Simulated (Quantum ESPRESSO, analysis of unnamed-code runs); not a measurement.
# N3V in C (Fd-3m): configuration coordinates (0/−1) (Quantum ESPRESSO), part 2 of 2

How strongly does a change of charge (0/−1) at N3V couple to the lattice of C (Fd-3m)? Model: a cell of 64 host atoms with 1 site emptied and 3 N put on sites of the host.

Quantum ESPRESSO 7.5; Quantum ESPRESSO plane-wave DFT, PBE, GBRV 1.5 PBE potentials; two charge states of a defect supercell and the line between their minima.

So far: The structure; Relaxation at charge 0.

## Step 3: Relaxation at charge −1

Level of this step: Quantum ESPRESSO plane-wave DFT, PBE, GBRV 1.5 PBE potentials; relaxation of all atoms of a defect supercell at fixed charge in a uniform background (Quantum ESPRESSO).

The state with one electron more starts from the ideal cell with other random displacements.

The input, pw.in:

```
&CONTROL
  calculation = 'relax'
  prefix = 'pwscf'
  outdir = './tmp'
  pseudo_dir = './pseudo'
  tprnfor = .true.
  disk_io = 'low'
  nstep = 90
  forc_conv_thr = 0.00047
  etot_conv_thr = 0.0001
/
&SYSTEM
  ibrav = 0
  nat = 63
  ntyp = 2
  ecutwfc = 45
  ecutrho = 360
  nbnd = 136
  occupations = 'smearing'
  smearing = 'fd'
  degauss = 0.00073499
  tot_charge = -1
  nosym = .true.
/
&ELECTRONS
  conv_thr = 6d-08
  electron_maxstep = 100
  mixing_beta = 0.5
/
&IONS
  ion_dynamics = 'bfgs'
/
ATOMIC_SPECIES
C     12.0110 c_pbe_v1.2.uspp.F.UPF
N     14.0070 n_pbe_v1.2.uspp.F.UPF
CELL_PARAMETERS angstrom
   7.1418918431    0.0000000000    0.0000000000
   0.0000000000    7.1418918431    0.0000000000
   0.0000000000    0.0000000000    7.1418918431
ATOMIC_POSITIONS crystal
C     -0.0011836599   -0.0029025266    0.0019942824
C      0.0020298133    0.2497044724    0.2511381099
[... 13 atom lines left out ...]
N      0.3792534129    0.3720747477    0.6268648470
[... 6 atom lines left out ...]
N      0.3730242633    0.6273746087    0.3753310606
[... 14 atom lines left out ...]
N      0.6281752711    0.3761671023    0.3748772171
[... 5 atom lines left out ...]
C      0.7482055269    0.2518578796    0.4983815241
[... 5 atom lines left out ...]
C      0.5026876645    0.7480982916    0.2522711578
[... 9 atom lines left out ...]
C      0.6209114228    0.6220406285    0.6267949850
[... 2 atom lines left out ...]
C      0.8797418749    0.8754556156    0.6233632254
K_POINTS gamma
```

Run with:

```bash
> OMP_NUM_THREADS=1 mpirun -n 4 pw.x -in pw.in > pw.out
```

The log of the run:

```text
[shortened: banners, details of potentials and solvers, and blank lines are left out]
[banner, memory and clock lines left out]
     gamma-point specific algorithms are used
     bravais-lattice index     =            0
     lattice parameter (alat)  =      13.4962  a.u.
     unit-cell volume          =    2458.3086 (a.u.)^3
     number of atoms/cell      =           63
     number of atomic types    =            2
     number of electrons       =       256.00
     number of Kohn-Sham states=          136
     kinetic-energy cutoff     =      45.0000  Ry
     charge density cutoff     =     360.0000  Ry
     scf convergence threshold =      6.0E-08
     mixing beta               =       0.5000
     number of iterations used =            8  plain     mixing
     energy convergence thresh.=      1.0E-04
     force convergence thresh. =      4.7E-04
     Exchange-correlation= SLA  PW   PBE  PBE
                           (   1   4   3   4   0   0   0)
     nstep                     =           90
     crystal axes: (cart. coord. in units of alat)
               a(1) = (   1.000000   0.000000   0.000000 )
               a(2) = (   0.000000   1.000000   0.000000 )
               a(3) = (   0.000000   0.000000   1.000000 )
     PseudoPot. # 1 for C  read from file:
     c_pbe_v1.2.uspp.F.UPF
     Pseudo is Ultrasoft + core correction, Zval =  4.0
     PseudoPot. # 2 for N  read from file:
     n_pbe_v1.2.uspp.F.UPF
     Pseudo is Ultrasoft + core correction, Zval =  5.0
     atomic species   valence    mass     pseudopotential
     C                 4.00    12.01100     C ( 1.00)
     N                 5.00    14.00700     N ( 1.00)
     No symmetry found
[...]
Total force =     0.002176     Total SCF correction =     0.000050
[...]
number of scf cycles    =   8
     number of bfgs steps    =   7
     energy             old  =    -747.3942839325 Ry
     energy             new  =    -747.3942982074 Ry
     CASE: energy            _new < energy            _old
     new trust radius        =       0.0009290117 bohr
[...]
ATOMIC_POSITIONS (crystal)
C               -0.0001569430       -0.0005484303       -0.0002792239
[...]
Self-consistent Calculation
     iteration #  1     ecut=    45.00 Ry     beta= 0.50
     total energy              =    -747.39430261 Ry
     estimated scf accuracy    <       0.00000172 Ry
     iteration #  2     ecut=    45.00 Ry     beta= 0.50
[...]
total energy              =    -747.39430280 Ry
     estimated scf accuracy    <          9.7E-10 Ry
     iteration #  6     ecut=    45.00 Ry     beta= 0.50
[...]
k = 0.0000 0.0000 0.0000 (  6267 PWs)   bands (ev):
    -8.7568  -7.1653  -7.1649  -6.6620  -6.2804  -6.2804  -5.9523  -5.1005
[...]
the Fermi energy is    16.0998 ev
!    total energy              =    -747.39430280 Ry
     estimated scf accuracy    <          1.2E-10 Ry
[...]
convergence has been achieved in   6 iterations
     Forces acting on atoms (cartesian axes, Ry/au):
     atom    1 type  1   force =    -0.00004354    0.00001981    0.00002639
[...]
Total force =     0.001204     Total SCF correction =     0.000029
[...]
bfgs converged in   9 scf cycles and   8 bfgs steps
[...]
End of BFGS Geometry Optimization
     Final energy             =    -747.3943027991 Ry
[...]
ATOMIC_POSITIONS (crystal)
C               -0.0001569430       -0.0005484303       -0.0002792239
```

The steps of the relaxation:

```csv
step,energy less that of the first step (eV)
0,0.0000
1,-1.7324
2,-2.1150
3,-2.1957
4,-2.2077
5,-2.2099
6,-2.2105
7,-2.2107
8,-2.2108
```

The atoms that moved most (Å):

```csv
atom,dx,dy,dz,length
C60,0.109,0.099,0.067,0.161
N16,-0.115,-0.067,0.071,0.151
N38,0.063,-0.096,-0.085,0.142
N23,-0.071,0.066,-0.088,0.130
C28,0.010,0.009,-0.064,0.066
C34,0.050,0.014,0.038,0.064
C50,-0.057,0.003,-0.007,0.057
C7,0.045,0.008,0.034,0.056
```

Levels next to the filling edge at the end (bands from 1, the run's own zero):

```csv
spin,band,energy (eV),filled by count
both,124,12.011,yes
both,125,12.424,yes
both,126,13.483,yes
both,127,13.484,yes
both,128,15.621,yes
both,129,17.134,no
both,130,17.187,no
both,131,17.187,no
both,132,17.431,no
both,133,17.431,no
```

First to last step the energy falls by 2.211 eV; the largest move, 0.16 Å, is that of C60.

## Step 4: Single points along the line

The straight line between the two minima reduces the change of structure to one coordinate; points past both ends test how harmonic the wells are.

R(λ) = R₀ + λ (R₁ − R₀), centre of mass held: λ = 0 is the minimum of charge −1, λ = 1 that of charge 0. One of the runs, charge 0 at λ = 0:

The input, pw.in:

```
&CONTROL
  calculation = 'scf'
  prefix = 'pwscf'
  outdir = './tmp'
  pseudo_dir = './pseudo'
  tprnfor = .true.
  disk_io = 'low'
/
&SYSTEM
  ibrav = 0
  nat = 63
  ntyp = 2
  ecutwfc = 45
  ecutrho = 360
  nbnd = 136
  occupations = 'smearing'
  smearing = 'fd'
  degauss = 0.00073499
  nspin = 2
  starting_magnetization(1) = 0.125
  starting_magnetization(2) = 0.1
  tot_magnetization = 1
  nosym = .true.
/
&ELECTRONS
  conv_thr = 6d-08
  electron_maxstep = 100
  mixing_beta = 0.3
  startingpot = 'file'
  startingwfc = 'file'
/
ATOMIC_SPECIES
C     12.0110 c_pbe_v1.2.uspp.F.UPF
N     14.0070 n_pbe_v1.2.uspp.F.UPF
CELL_PARAMETERS angstrom
   7.1418918431    0.0000000000    0.0000000000
   0.0000000000    7.1418918431    0.0000000000
   0.0000000000    0.0000000000    7.1418918431
ATOMIC_POSITIONS crystal
C     -0.0001569430   -0.0005484303   -0.0002792239
C      0.0019029405    0.2501719422    0.2504378636
[... 13 atom lines left out ...]
N      0.3631336525    0.3627215100    0.6368361122
[... 6 atom lines left out ...]
N      0.3631397882    0.6365733249    0.3630481966
[... 14 atom lines left out ...]
N      0.6369576536    0.3627813463    0.3630122073
[... 18 atom lines left out ...]
C      0.5045469262    0.7475550107    0.7478430067
[... 1 atom line left out ...]
C      0.7479365699    0.7475535152    0.5044478939
C      0.6362065174    0.6358329470    0.6361136255
[... 2 atom lines left out ...]
C      0.8768765206    0.8764931741    0.6239706692
K_POINTS gamma
```

The log of the run:

```text
[shortened: banners, details of potentials and solvers, and blank lines are left out]
[banner, memory and clock lines left out]
     gamma-point specific algorithms are used
     bravais-lattice index     =            0
     lattice parameter (alat)  =      13.4962  a.u.
     unit-cell volume          =    2458.3086 (a.u.)^3
     number of atoms/cell      =           63
     number of atomic types    =            2
     number of electrons       =       255.00 (up: 128.00, down: 127.00)
     number of Kohn-Sham states=          136
     kinetic-energy cutoff     =      45.0000  Ry
     charge density cutoff     =     360.0000  Ry
     scf convergence threshold =      6.0E-08
     mixing beta               =       0.3000
     number of iterations used =            8  plain     mixing
     Exchange-correlation= SLA  PW   PBE  PBE
                           (   1   4   3   4   0   0   0)
     crystal axes: (cart. coord. in units of alat)
[...]
total energy              =    -748.51734490 Ry
     estimated scf accuracy    <       0.18045104 Ry
     total magnetization       =     1.00 Bohr mag/cell
[...]
iteration # 10     ecut=    45.00 Ry     beta= 0.30
[...]
k = 0.0000 0.0000 0.0000 (  6267 PWs)   bands (ev):
    -8.7048  -7.1229  -7.1225  -6.6537  -6.2230  -6.2229  -6.0155  -5.0356
[...]
k = 0.0000 0.0000 0.0000 (  6267 PWs)   bands (ev):
    -8.6885  -7.1069  -7.1065  -6.6263  -6.2128  -6.2127  -5.9614  -5.0264
[...]
the spin up/dw Fermi energies are    14.4959   14.4959 ev
!    total energy              =    -748.53061226 Ry
     estimated scf accuracy    <       0.00000002 Ry
[...]
total magnetization       =     1.00 Bohr mag/cell
     absolute magnetization    =     1.17 Bohr mag/cell
     convergence has been achieved in  10 iterations
     Forces acting on atoms (cartesian axes, Ry/au):
     atom    1 type  1   force =     0.00075189    0.00081600    0.00082050
[...]
Total force =     0.112211     Total SCF correction =     0.000494
```

Energies over each state's relaxed minimum (eV):

```csv
λ,Q (amu½ Å),charge 0,charge −1
-0.4,-0.108,0.1815,0.0145
0,0.000,0.0923,0.0000
0.5,0.135,0.0230,0.0224
1,0.269,0.0000,0.0886
1.4,0.377,0.0145,0.1725
```

## Step 5: Configuration-coordinate diagram

Each curve is fitted by a parabola E = ½ Ω² Q² through its minimum; S = relaxation energy / ħΩ.

ΔQ = 0.269 amu½ Å, ΔR = 0.077 Å, modal mass 12.4 amu.

```csv
state,ħΩ (meV),relaxation energy (eV),S,largest miss (meV)
charge 0,103.3,0.092,0.89,0.3
charge −1,100.8,0.089,0.88,0.5
```

## Step 6: What came out

| Quantity | Value |
| --- | --- |
| ΔQ | 0.27 amu½ Å |
| relaxation energy of charge 0 | 0.09 eV |
| relaxation energy of charge minus 1 | 0.09 eV |
| Huang–Rhys factor of charge minus 1 | 0.9 |

What this shows: The change of charge moves the atoms by ΔQ = 0.27 amu½ Å, and the cell's lattice takes up 0.09 eV (charge 0) and 0.09 eV (charge −1). From the minimum of charge −1 to that of charge 0 the largest moves are 0.02 to 0.03 Å, by 4 C atoms, 1.7 to 2.5 Å from the defect's centre. These are differences at fixed charge from uncorrected cell energies; ions beyond the cell can't answer, so in an ionic host they are too small. No level is placed here, since that needs the host's edges and a correction. Limits: one start from small random displacements, which can miss a deeper distorted minimum; one cell of 63 atoms at the zone centre, images 7.1 Å apart; that one point can miss the host's band edges, so a level near an edge may be bound by the sampling alone; PBE makes the gap too small and tends to spread out bound carriers.

[Logs are printed without paths, hosts, clocks, repeated set-up lines and the standing remarks that a program may print on its own settings, such as how far it seeks lower states.]

[Hosts, paths, dates, database ids (printed as entryN), source tags and the programs' standing remarks are cut or masked in the printed files.]
